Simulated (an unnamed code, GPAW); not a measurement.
# 1T-TiTe2 under H-SiSi-H chair, AC: converging a work function, part 3 of 3

Aim: the settings at which the work function of 1T-TiTe2 under H-SiSi-H chair, AC stops moving.

GPAW 26.7.0 and the unnamed code; unnamed-code plane waves; layer without images along its normal, relaxation of atoms and in-plane cell, with D3(BJ) dispersion (the session's first sound run).

So far, upper work function (eV): step 3 (plane waves, PBE) 4.79; step 6 (cutoff 700 eV) 4.80; step 9 (k mesh 14×14) 4.80; step 10 (scheme methfessel-paxton, smearing 0.2 eV) 4.75.

## 11. Result by level

Results by setting:

```tsv
no.	run	upper work function (eV)	lower work function (eV)
1	pw	4.795	4.924
2	cutoff 700	4.795	4.925
3	k mesh 14×14	4.804	4.889
4	scheme Methfessel-Paxton of order 0 (Gaussian), smearing 0.2	4.754	4.931
```

## 12. Without the dipole layer

The dipole layer is taken out and the cell repeats along the normal.

The input, run.py:

```python
import json
import numpy as np
from ase import Atoms
from gpaw import GPAW, PW

slab = Atoms(
    ['Te', 'Ti', 'Te', 'H', 'Si', 'Si', 'H'],
    positions=[
        [1.89010, 1.09125, 8.00000],
        [-0.00000, -0.00000, 9.72143],
        [0.00000, 2.18250, 11.43538],
        [0.00000, 2.18250, 14.45419],
        [0.00000, 2.18250, 15.95474],
        [-0.00000, -0.00000, 16.72079],
        [-0.00000, -0.00000, 18.22094]],
    cell=[[3.78021, 0.0, 0.0], [-1.8901, 3.27375, 0.0], [0.0, 0.0, 26.2209]],
    pbc=[True, True, True])

slab.calc = GPAW(mode=PW(500), xc='PBE', kpts={'size': (9, 9, 1), 'gamma': True},
                 occupations={'name': 'fermi-dirac', 'width': 0.05}, nbands='140%',
                 convergence={'density': 1e-05}, maxiter=200,
                 symmetry={'tolerance': 1e-3}, txt='slab.txt')
result = {}
energy = slab.get_potential_energy()
fermi = slab.calc.get_fermi_level()
v = slab.calc.get_electrostatic_potential().mean((0, 1)) - fermi
n = slab.calc.get_pseudo_density().mean((0, 1))
L = slab.cell[2, 2]
z = np.arange(len(v)) * L / len(v)
low, high = slab.positions[:, 2].min(), slab.positions[:, 2].max()
below, above = np.interp([low - 5.8, high + 5.8], z, v)
slopes = [np.interp(x, z, np.gradient(v, z)) for x in (low - 5.8, high + 5.8)]
eps = np.array([[slab.calc.get_eigenvalues(k, s) for k in range(len(slab.calc.get_ibz_k_points()))]
                for s in range(slab.calc.get_number_of_spins())]) - fermi
top, bottom = eps[eps < 0].max(), eps[eps > 0].min()
dipole = slab.get_dipole_moment()[2]
print(f'energy {energy:.4f} eV, Fermi level {fermi:.4f} eV, dipole {dipole:.5f} e A')
print(f'potential 5.8 A off the faces, from the Fermi level: lower {below:.4f} eV, upper {above:.4f} eV')
print(f'slope of the potential there: lower {slopes[0]:.5f}, upper {slopes[1]:.5f} eV/A')
print(f'nearest levels on the mesh: {top:.4f} and {bottom:.4f} eV')
print('magnetic moment', round(slab.get_magnetic_moment(), 3))
result.update(energy=energy, fermi=fermi, dipole=dipole, below=below, above=above, slopes=slopes, edges=[top, bottom],
              z=z.tolist(), v=v.tolist(), n=n.tolist(), positions=slab.positions.tolist(),
              forces=slab.get_forces(apply_constraint=False).tolist(), moments=slab.get_magnetic_moments().tolist())
json.dump(result, open('result.json', 'w'))
```

Command:

```bash
$ OMP_NUM_THREADS=1 OPENBLAS_NUM_THREADS=1 python run.py
```

Output:

```text
energy -32.4725 eV, Fermi level -0.6997 eV, dipole 0.01418 e A
potential 5.8 A off the faces, from the Fermi level: lower 4.8862 eV, upper 4.8490 eV
slope of the potential there: lower 0.00843, upper 0.00845 eV/A
nearest levels on the mesh: -0.0605 and 0.0425 eV
magnetic moment 0.0
```

The run finished with changed settings (dipole = false and pbc_z = true); it serves as a test.

Side by side:

```tsv
quantity	this run	sound run	difference
dipole along the normal (e·Å)	0.014179	0.0078776	0.00630
upper work function (eV)	4.8490	4.7948	0.0543
lower work function (eV)	4.8862	4.9244	-0.0382
```

The two runs differ clearly in the upper work function: 4.85 eV against 4.79 eV.

## 13. Side by side

Results are gathered.

This step: comparison of work functions, dipole (GPAW 26.7.0).

Ladder, by row:

```tsv
step	code	work function, upper (eV)	work function, lower (eV)	dipole (e Å)
pw	GPAW	4.795	4.924	0.007878
ecut200	GPAW	4.778	4.903	0.009381
ecut300	GPAW	4.793	4.914	0.008754
ecut700	GPAW	4.795	4.925	0.007873
k3	GPAW	4.642	4.858	0.01381
k5	GPAW	4.758	4.997	0.0154
k14	GPAW	4.804	4.889	0.004833
smear	GPAW	4.754	4.931	0.01114
nodip	GPAW	4.849	4.886	0.01418
```

## 14. A changed run

One more run, with changed settings.

This step: GPAW, PAW setups; slab in vacuum (GPAW 26.7.0).

run.py, as its differences from that of step 12:

```diff
@@ -16,7 +16,8 @@
     cell=[[3.78021, 0.0, 0.0], [-1.8901, 3.27375, 0.0], [0.0, 0.0, 26.2209]],
-    pbc=[True, True, True])
+    pbc=[True, True, False])
 
-slab.calc = GPAW(mode=PW(500), xc='PBE', kpts={'size': (9, 9, 1), 'gamma': True},
+slab.calc = GPAW(mode=PW(500), xc='pbe96', kpts={'size': (9, 9, 1), 'gamma': True},
                  occupations={'name': 'fermi-dirac', 'width': 0.05}, nbands='140%',
-                 convergence={'density': 1e-05}, maxiter=200,
+                 convergence={'density': 1e-05}, maxiter=75,
+                 poissonsolver={'dipolelayer': 'xy'},
                  symmetry={'tolerance': 1e-3}, txt='slab.txt')
```

Output:

```text
NameError: Unknown functional: pbe96.
```

The program refused the input before any cycle.

The program's message: “NameError: Unknown functional: pbe96.”

The change that led to it: xc = "pbe96".

## 15. Summary of results

* work function, upper and lower face: 4.795 and 4.924 eV
* dipole along the normal: 0.00788 e Å

**Reading.** With plane waves and PBE the work function is 4.79 eV on the upper face and 4.92 eV on the lower. The two faces differ by 0.13 eV, the step that the slab's dipole makes (e p/(ε0 A) gives 0.12 eV), so the dipole layer is needed. The other smearing (Gaussian of 0.2 eV in place of Fermi-Dirac of 0.05) moves the two faces by -0.041 and 0.0071 eV on the same mesh; a mesh is converged only for its smearing. Over the sound runs of the table the upper face's work function spans 4.754 (smear) to 4.804 eV (k14). The layers' spacing was relaxed with a D3(BJ) dispersion term, which the later single points do not need. The two layers were forced onto one 1×1 cell, so each is strained from its own lattice constant, in some pairs by much; the numbers describe this forced stack. The densest mesh tried gives 4.804 and 4.889 eV on the two faces, so the base mesh isn't converged. The runs had no spin polarisation, so a magnetic state, which thin layers of d-metal atoms can have, wasn't tested. The layer's cell and atoms come from the relaxation; spin-orbit coupling and temperature are left out.

[Logs are printed without paths, hosts, clocks, repeated set-up lines and the standing remarks that a program may print on its own settings, such as how far it seeks lower states.]

[Hosts, paths, dates, database ids (printed as entryN), source tags and the programs' standing remarks are cut or masked in the printed files.]
